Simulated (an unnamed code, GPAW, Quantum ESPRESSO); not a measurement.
# PdCoO2: valence-band photoemission, part 6 of 8

Aim: the valence spectrum of PdCoO2 from He I to hard X-rays, and which orbitals make each feature. Spin–orbit coupling is left out of the bands throughout.

unnamed code, Quantum ESPRESSO 7.5 and GPAW 26.7.0; DFT, LDA, plane-wave PAW, default files, scalar-relativistic (the session's first sound run).

So far. Step 4 (With PBEsol): No moment survives the cycle: this start ends non-magnetic. Step 5 (Quantum ESPRESSO: self-consistent run): The run ends at a pressure of -14.43 GPa, with forces up to 0.52 eV/Å.

### 8. Quantum ESPRESSO: bands

Level of this step: DFT, LDA, plane waves, ultrasoft GBRV pseudopotentials, scalar-relativistic (Quantum ESPRESSO).

The bands are solved at chosen points on the fixed potential.

bands.in

```
&control
  calculation = 'bands'
  prefix = 'pes'
  outdir = './tmp'
  pseudo_dir = './pp'
  verbosity = 'high'
/
&system
  ibrav = 0
  nat = 4
  ntyp = 3
  ecutwfc = 40.0
  ecutrho = 200.0
  occupations = 'smearing'
  nbnd = 35
  smearing = 'fd'
  degauss = 0.00147
  nspin = 2
  starting_magnetization(2) = 0.118
/
&electrons
  conv_thr = 4e-09
  mixing_beta = 0.3
  electron_maxstep = 120
  diago_full_acc = .true.
/
ATOMIC_SPECIES
Pd 106.4200 pd_lda_v1.4.uspp.F.UPF
Co 58.9332 co_lda_v1.2.uspp.F.UPF
O 15.9990 o_lda_v1.2.uspp.F.UPF
CELL_PARAMETERS angstrom
 1.422499508 0.821280474 5.960000000
 -1.422499508 0.821280474 5.960000000
 0.000000000 -1.642560947 5.960000000
ATOMIC_POSITIONS crystal
Pd 0.000000000 0.000000000 0.000000000
Co 0.500000000 0.500000000 0.500000000
O 0.887850000 0.887850000 0.887850000
O 0.112150000 0.112150000 0.112150000
K_POINTS crystal
87
 0.00000000 0.00000000 0.00000000 1
 0.04166667 0.04166667 0.04166667 1
 0.08333333 0.08333333 0.08333333 1
 0.12500000 0.12500000 0.12500000 1
 0.16666667 0.16666667 0.16666667 1
 0.20833333 0.20833333 0.20833333 1
 ! [... 79 more points ...]
 0.04166667 0.00000000 0.04166667 1
 0.00000000 0.00000000 0.00000000 1
```

The run is started by

```console
$ OMP_NUM_THREADS=1 mpirun -n 4 pw.x -nk 4 -in bands.in > bands.out
```

Output:

```text
[banner, memory and clock lines left out]
Program PWSCF v.7.5 starts

          URL

     Atomic positions and unit cell read from directory:
     ./tmp/pes.save/

     Message from routine setup:
     using ibrav=0 with symmetry is DISCOURAGED, use correct ibrav instead

     G-vector sticks info

     bravais-lattice index     =            0
     lattice parameter (alat)  =      11.6827  a.u.
     unit-cell volume          =     281.9277 (a.u.)^3
     number of atoms/cell      =            4
     number of atomic types    =            3
     number of electrons       =        45.00
     number of Kohn-Sham states=           35
     kinetic-energy cutoff     =      40.0000  Ry
     charge density cutoff     =     200.0000  Ry
     Exchange-correlation= SLA  PZ   NOGX NOGC
                           (   1   1   0   0   0   0   0)

     celldm(1)=  11.682666  celldm(2)=   0.000000  celldm(3)=   0.000000
     celldm(4)=   0.000000  celldm(5)=   0.000000  celldm(6)=   0.000000

     crystal axes: (cart. coord. in units of alat)
               a(1) = (   0.230096   0.132846   0.964058 )
               a(2) = (  -0.230096   0.132846   0.964058 )
               a(3) = (   0.000000  -0.265692   0.964058 )

     reciprocal axes: (cart. coord. in units 2 pi/alat)
               b(1) = (  2.173006  1.254586  0.345761 )
               b(2) = ( -2.173006  1.254586  0.345761 )
               b(3) = (  0.000000 -2.509172  0.345761 )

     PseudoPot. # 1 for Pd read from file:
     ./pp/pd_lda_v1.4.uspp.F.UPF
     Pseudo is Ultrasoft + core correction, Zval = 16.0
     Generated by new atomic code, or converted to UPF format
     Using radial grid of  887 points,  6 beta functions with:
                l(1) =   0
                l(2) =   0
                l(3) =   1
                l(4) =   1
                l(5) =   2
                l(6) =   2
     Q(r) pseudized with  8 coefficients,  rinner =    1.130   1.130   1.130
                                                       1.130   1.130

     PseudoPot. # 2 for Co read from file:
     ./pp/co_lda_v1.2.uspp.F.UPF
     Pseudo is Ultrasoft + core correction, Zval = 17.0
     Generated by new atomic code, or converted to UPF format
     Using radial grid of  863 points,  6 beta functions with:
                l(1) =   0
                l(2) =   0
                l(3) =   1
                l(4) =   1
                l(5) =   2
                l(6) =   2
     Q(r) pseudized with  8 coefficients,  rinner =    1.200   1.200   1.200
                                                       1.200   1.200

     PseudoPot. # 3 for O  read from file:
     ./pp/o_lda_v1.2.uspp.F.UPF
     Pseudo is Ultrasoft + core correction, Zval =  6.0
     Generated by new atomic code, or converted to UPF format
     Using radial grid of  737 points,  5 beta functions with:
                l(1) =   0
                l(2) =   0
                l(3) =   1
                l(4) =   1
                l(5) =   2
     Q(r) pseudized with  8 coefficients,  rinner =    0.900   0.900   0.900
                                                       0.900   0.900

     atomic species   valence    mass     pseudopotential
     Pd               16.00   106.42000     Pd( 1.00)
     Co               17.00    58.93320     Co( 1.00)
     O                 6.00    15.99900     O ( 1.00)

     Starting magnetic structure
     atomic species   magnetization
     Pd              0.000
     Co              0.118
     O               0.000

     12 Sym. Ops., with inversion, found

                                    s                        frac. trans.

      isym =  1     identity

 cryst.   s( 1) = (     1          0          0      )
                  (     0          1          0      )
                  (     0          0          1      )

 cart.    s( 1) = (  1.0000000 -0.0000000  0.0000000 )
                  ( -0.0000000  1.0000000  0.0000000 )
                  ( -0.0000000 -0.0000000  1.0000000 )

      isym =  2     180 deg rotation - cart. axis [1,0,0]

 cryst.   s( 2) = (     0         -1          0      )
                  (    -1          0          0      )
                  (     0          0         -1      )

 cart.    s( 2) = (  1.0000000  0.0000000 -0.0000000 )
                  ( -0.0000000 -1.0000000 -0.0000000 )
                  ( -0.0000000  0.0000000 -1.0000000 )

      isym =  3     120 deg rotation - cryst. axis [0,0,1]

 cryst.   s( 3) = (     0          1          0      )
                  (     0          0          1      )
                  (     1          0          0      )

 cart.    s( 3) = ( -0.5000000 -0.8660254  0.0000000 )
                  (  0.8660254 -0.5000000  0.0000000 )
                  ( -0.0000000  0.0000000  1.0000000 )

      isym =  4     120 deg rotation - cryst. axis [0,0,-1]

 cryst.   s( 4) = (     0          0          1      )
                  (     1          0          0      )
                  (     0          1          0      )

 cart.    s( 4) = ( -0.5000000  0.8660254 -0.0000000 )
                  ( -0.8660254 -0.5000000  0.0000000 )
                  (  0.0000000  0.0000000  1.0000000 )

      isym =  5     180 deg rotation - cryst. axis [0,1,0]

 cryst.   s( 5) = (    -1          0          0      )
[...]
cart.    s( 5) = ( -0.5000000 -0.8660254  0.0000000 )
[...]
isym =  6     180 deg rotation - cryst. axis [1,1,0]

 cryst.   s( 6) = (     0          0         -1      )
[...]
cart.    s( 6) = ( -0.5000000  0.8660254 -0.0000000 )
[...]
isym =  7     inversion

 cryst.   s( 7) = (    -1          0          0      )
[...]
cart.    s( 7) = ( -1.0000000  0.0000000 -0.0000000 )
[...]
isym =  8     inv. 180 deg rotation - cart. axis [1,0,0]

 cryst.   s( 8) = (     0          1          0      )
[...]
cart.    s( 8) = ( -1.0000000 -0.0000000  0.0000000 )
[...]
isym =  9     inv. 120 deg rotation - cryst. axis [0,0,1]

 cryst.   s( 9) = (     0         -1          0      )
[...]
cart.    s( 9) = (  0.5000000  0.8660254 -0.0000000 )
[...]
isym = 10     inv. 120 deg rotation - cryst. axis [0,0,-1]

 cryst.   s(10) = (     0          0         -1      )
[...]
cart.    s(10) = (  0.5000000 -0.8660254  0.0000000 )
[...]
isym = 11     inv. 180 deg rotation - cryst. axis [0,1,0]

 cryst.   s(11) = (     1          0          0      )
                  (     0          0          1      )
                  (     0          1          0      )

[...]
Computing kpt #:    11  of    44 on this pool

     Computing kpt #:    12  of    44 on this pool

     Computing kpt #:    13  of    44 on this pool

     Computing kpt #:    14  of    44 on this pool

     Computing kpt #:    15  of    44 on this pool

     Computing kpt #:    16  of    44 on this pool

[...]
Computing kpt #:    37  of    44 on this pool

     Computing kpt #:    38  of    44 on this pool

     Computing kpt #:    39  of    44 on this pool

     Computing kpt #:    40  of    44 on this pool

     Computing kpt #:    41  of    44 on this pool

     Computing kpt #:    42  of    44 on this pool

     Computing kpt #:    43  of    44 on this pool

     Computing kpt #:    44  of    44 on this pool

     ethr =  8.89E-12,  avg # of iterations = 28.3

     End of band structure calculation

 ------ SPIN UP ------------

          k = 0.0000 0.0000 0.0000 (  1217 PWs)   bands (ev):

   -80.9784 -44.6786 -44.6786 -44.6419 -36.8037 -36.1263 -36.1263  -6.9343
    -5.0163   5.0913   7.6465   7.6465   8.5560   9.7375  10.9003  10.9003
    11.1385  11.1385  12.0293  12.0293  12.2627  12.2627  12.6899  15.7347
    15.7347  16.5493  20.0012  22.7961  25.6291  31.2940  31.2940  31.3129
    32.4237  35.0283  35.0283

          k = 0.0000 0.0000 0.0432 (  1211 PWs)   bands (ev):

   -80.9784 -44.6786 -44.6786 -44.6419 -36.8037 -36.1263 -36.1263  -6.9318
    -5.0206   5.1052   7.6481   7.6481   8.5562   9.7083  10.8845  10.8845
    11.1386  11.1386  12.0404  12.0404  12.2698  12.2698  12.7038  15.7302
    15.7302  16.5603  19.9938  22.7862  25.6357  31.2988  31.2988  31.3139
    32.4472  35.0120  35.0120

          k = 0.0000-0.0000 0.0864 (  1214 PWs)   bands (ev):

   -80.9784 -44.6786 -44.6786 -44.6419 -36.8037 -36.1263 -36.1263  -6.9245
    -5.0333   5.1465   7.6530   7.6530   8.5568   9.6236  10.8405  10.8405
    11.1391  11.1391  12.0675  12.0675  12.2938  12.2938  12.7428  15.7170
    15.7170  16.5935  19.9703  22.7596  25.6534  31.3130  31.3130  31.3172
    32.5170  34.9652  34.9652

          k = 0.0000 0.0000 0.1297 (  1220 PWs)   bands (ev):

   -80.9784 -44.6786 -44.6786 -44.6419 -36.8037 -36.1263 -36.1263  -6.9127
    -5.0537   5.2143   7.6607   7.6607   8.5577   9.4910  10.7761  10.7761
    11.1398  11.1398  12.0968  12.0968  12.3406  12.3406  12.8002  15.6957
    15.6957  16.6492  19.9276  22.7237  25.6770  31.3241  31.3359  31.3359
    32.6314  34.8945  34.8945

          k = 0.0000 0.0000 0.1729 (  1220 PWs)   bands (ev):

[...]
32.7877  34.8078  34.8078

          k = 0.0000 0.0000 0.2161 (  1226 PWs)   bands (ev):

[...]
32.9827  34.7129  34.7129

          k = 0.0000 0.0000 0.2593 (  1223 PWs)   bands (ev):

[...]
33.2118  34.6168  34.6168

          k = 0.0000-0.0000 0.3025 (  1232 PWs)   bands (ev):

[...]
33.4685  34.5252  34.5252

          k = 0.0000-0.0000 0.3458 (  1238 PWs)   bands (ev):

[...]
33.7435  34.4428  34.4428

          k =-0.0000-0.0000 0.3890 (  1243 PWs)   bands (ev):

[...]
34.0227  34.3739  34.3739

          k = 0.0000 0.0000 0.4322 (  1231 PWs)   bands (ev):

[...]
34.2836  34.3220  34.3220

          k =-0.0000-0.0000 0.4754 (  1240 PWs)   bands (ev):

[...]
34.2895  34.2895  34.4865

          k = 0.0000 0.0000 0.5186 (  1240 PWs)   bands (ev):

[...]
34.2785  34.2785  34.5681

          k = 0.1161 0.0000 0.5186 (  1246 PWs)   bands (ev):

[...]
33.2160  34.2996  35.5194

          k = 0.2323 0.0000 0.5186 (  1232 PWs)   bands (ev):

[...]
32.4532  34.3457  34.9150

          k = 0.3484 0.0000 0.5186 (  1216 PWs)   bands (ev):

[...]
32.3241  33.6542  34.5093

          k = 0.4646 0.0000 0.5186 (  1210 PWs)   bands (ev):

[...]
k = 0.5807 0.0000 0.5186 (  1214 PWs)   bands (ev):

[...]
k = 0.6968 0.0000 0.5186 (  1208 PWs)   bands (ev):

[...]
k = 0.8130 0.0000 0.5186 (  1204 PWs)   bands (ev):

[...]
k = 0.9291 0.0000 0.5186 (  1208 PWs)   bands (ev):

[...]
k = 1.4762-0.0476 0.1729 (  1204 PWs)   bands (ev):

[...]
k = 0.5433 0.3136 0.0864 (  1212 PWs)   bands (ev):

[...]
k = 0.4527 0.2614 0.0720 (  1215 PWs)   bands (ev):

[...]
k = 0.3622 0.2091 0.0576 (  1208 PWs)   bands (ev):

[...]
k = 0.2716 0.1568 0.0432 (  1214 PWs)   bands (ev):

[...]
k = 0.1811 0.1045 0.0288 (  1218 PWs)   bands (ev):

[...]
k = 0.0905 0.0523 0.0144 (  1217 PWs)   bands (ev):

[...]
k = 0.0000 0.0000 0.0000 (  1217 PWs)   bands (ev):

[...]
k = 0.1230-0.0000 0.0000 (  1211 PWs)   bands (ev):

[...]
k = 0.2460-0.0000 0.0000 (  1217 PWs)   bands (ev):

[...]
k = 0.3690 0.0000-0.0000 (  1211 PWs)   bands (ev):

[...]
k = 0.4921-0.0000 0.0000 (  1209 PWs)   bands (ev):

[...]
k = 0.6151-0.0000-0.0000 (  1215 PWs)   bands (ev):

[...]
k = 0.7381 0.0000-0.0000 (  1211 PWs)   bands (ev):

[...]
k = 0.8611 0.0000 0.0000 (  1209 PWs)   bands (ev):

[...]
k = 0.9841-0.0000 0.0000 (  1197 PWs)   bands (ev):

[...]
k = 1.1071 0.0000-0.0000 (  1203 PWs)   bands (ev):

[...]
k = 1.2301-0.0000-0.0000 (  1201 PWs)   bands (ev):

[...]
k = 1.3532-0.0000-0.0000 (  1200 PWs)   bands (ev):

[...]
k = 1.4762 0.0000-0.0000 (  1200 PWs)   bands (ev):

[...]
k = 1.4349-0.0238 0.3458 (  1200 PWs)   bands (ev):

[...]
k = 1.4059-0.0741 0.3458 (  1196 PWs)   bands (ev):

[...]
k = 1.3768-0.1244 0.3458 (  1204 PWs)   bands (ev):

[...]
k = 1.3478-0.1747 0.3458 (  1210 PWs)   bands (ev):

[...]
k = 1.3188-0.2250 0.3458 (  1214 PWs)   bands (ev):

[...]
k = 1.2897-0.2753 0.3458 (  1208 PWs)   bands (ev):

[...]
29.2502  30.9871  33.1142

          k = 1.2607-0.3256 0.3458 (  1206 PWs)   bands (ev):

[...]
29.3189  30.9055  33.1594

          k = 1.2317-0.3758 0.3458 (  1198 PWs)   bands (ev):

[...]
29.3746  30.8212  33.1692

          k = 1.2026-0.4261 0.3458 (  1188 PWs)   bands (ev):

[...]
29.4072  30.7431  33.1832

          k = 1.1736-0.4764 0.3458 (  1192 PWs)   bands (ev):

[...]
29.4069  30.6774  33.1995

          k = 1.1446-0.5267 0.3458 (  1192 PWs)   bands (ev):

[...]
29.3641  30.6281  33.2150

          k = 1.1155-0.5770 0.3458 (  1190 PWs)   bands (ev):

   -80.9712 -44.7516 -44.6962 -44.6305 -36.7771 -36.3421 -36.1813  -5.3273
    -5.1312   5.4440   7.0724   7.1712   8.0502   9.3237   9.3243   9.5144
    10.6975  11.8978  12.1574  12.7577  12.9431  13.3181  13.8451  15.6148
    15.7352  17.1063  22.5518  23.2624  26.3774  27.2202  28.2704  28.7357
    29.2748  30.5977  33.2261

          k = 1.0865-0.6273 0.3458 (  1190 PWs)   bands (ev):

   -80.9712 -44.7517 -44.6959 -44.6305 -36.7772 -36.3425 -36.1803  -5.3293
    -5.1321   5.4354   7.0710   7.1756   8.0488   9.3246   9.3590   9.4940
    10.6905  11.9037  12.1499  12.7552  12.9461  13.3511  13.8395  15.6264
    15.7391  17.0585  22.5519  23.2270  26.3700  27.2253  28.2727  28.8937
    29.1962  30.5874  33.2301

          k = 0.9960-0.5750 0.3169 (  1195 PWs)   bands (ev):

[... further rows ...]
```

Electronic bands along the path, in eV, zero at the Fermi level; # counts the bands kept:

```tsv
point	up #12	up #13	up #14	up #15	down #12	down #13	down #14	down #15
Γ	-1.41	-1.41	-0.98	2.07	-1.41	-1.41	-0.98	2.07
halfway	-1.08	-1.08	-0.67	1.93	-1.08	-1.08	-0.67	1.93
T	-0.73	-0.73	-0.48	1.76	-0.73	-0.73	-0.48	1.76
halfway	-0.86	-0.67	-0.49	0.91	-0.86	-0.67	-0.49	0.91
H2	-1.07	-0.61	0.48	1.32	-1.07	-0.61	0.48	1.32
jump to H0	-1.07	-0.61	0.48	1.32	-1.07	-0.61	0.48	1.32
halfway	-0.99	-0.54	0.59	1.33	-0.99	-0.54	0.59	1.33
L	-0.66	-0.32	0.79	1.33	-0.66	-0.32	0.79	1.33
halfway	-1.15	-0.70	-0.62	1.25	-1.15	-0.70	-0.62	1.25
Γ	-1.41	-1.41	-0.98	2.07	-1.41	-1.41	-0.98	2.07
halfway	-0.77	-0.57	-0.45	1.27	-0.77	-0.57	-0.45	1.27
S0	-1.07	-0.59	0.46	1.33	-1.07	-0.59	0.46	1.33
jump to S2	-1.07	-0.59	0.46	1.33	-1.07	-0.59	0.46	1.33
halfway	-0.83	-0.82	0.33	1.65	-0.83	-0.82	0.33	1.65
F	-0.72	-0.32	0.17	1.96	-0.72	-0.32	0.17	1.96
halfway	-1.08	-0.81	-0.52	0.80	-1.08	-0.81	-0.52	0.80
Γ	-1.41	-1.41	-0.98	2.07	-1.41	-1.41	-0.98	2.07
```

Of the bands kept, 2 cross the Fermi level on this path, both spins counted.

(Continued in part 7 of 8.)

[Logs are printed without paths, hosts, clocks, repeated set-up lines and the standing remarks that a program may print on its own settings, such as how far it seeks lower states.]

[Hosts, paths, dates, database ids (printed as entryN), source tags and the programs' standing remarks are cut or masked in the printed files.]

[Maps of the electrostatic potential energy from the unnamed code leave out the sawtooth potential of an applied field or a dipole correction, so their vacuum need not be flat; work functions include it.]

[Peak lists hold at most the 14 tallest peaks of each spectrum; further lines can be left out.]
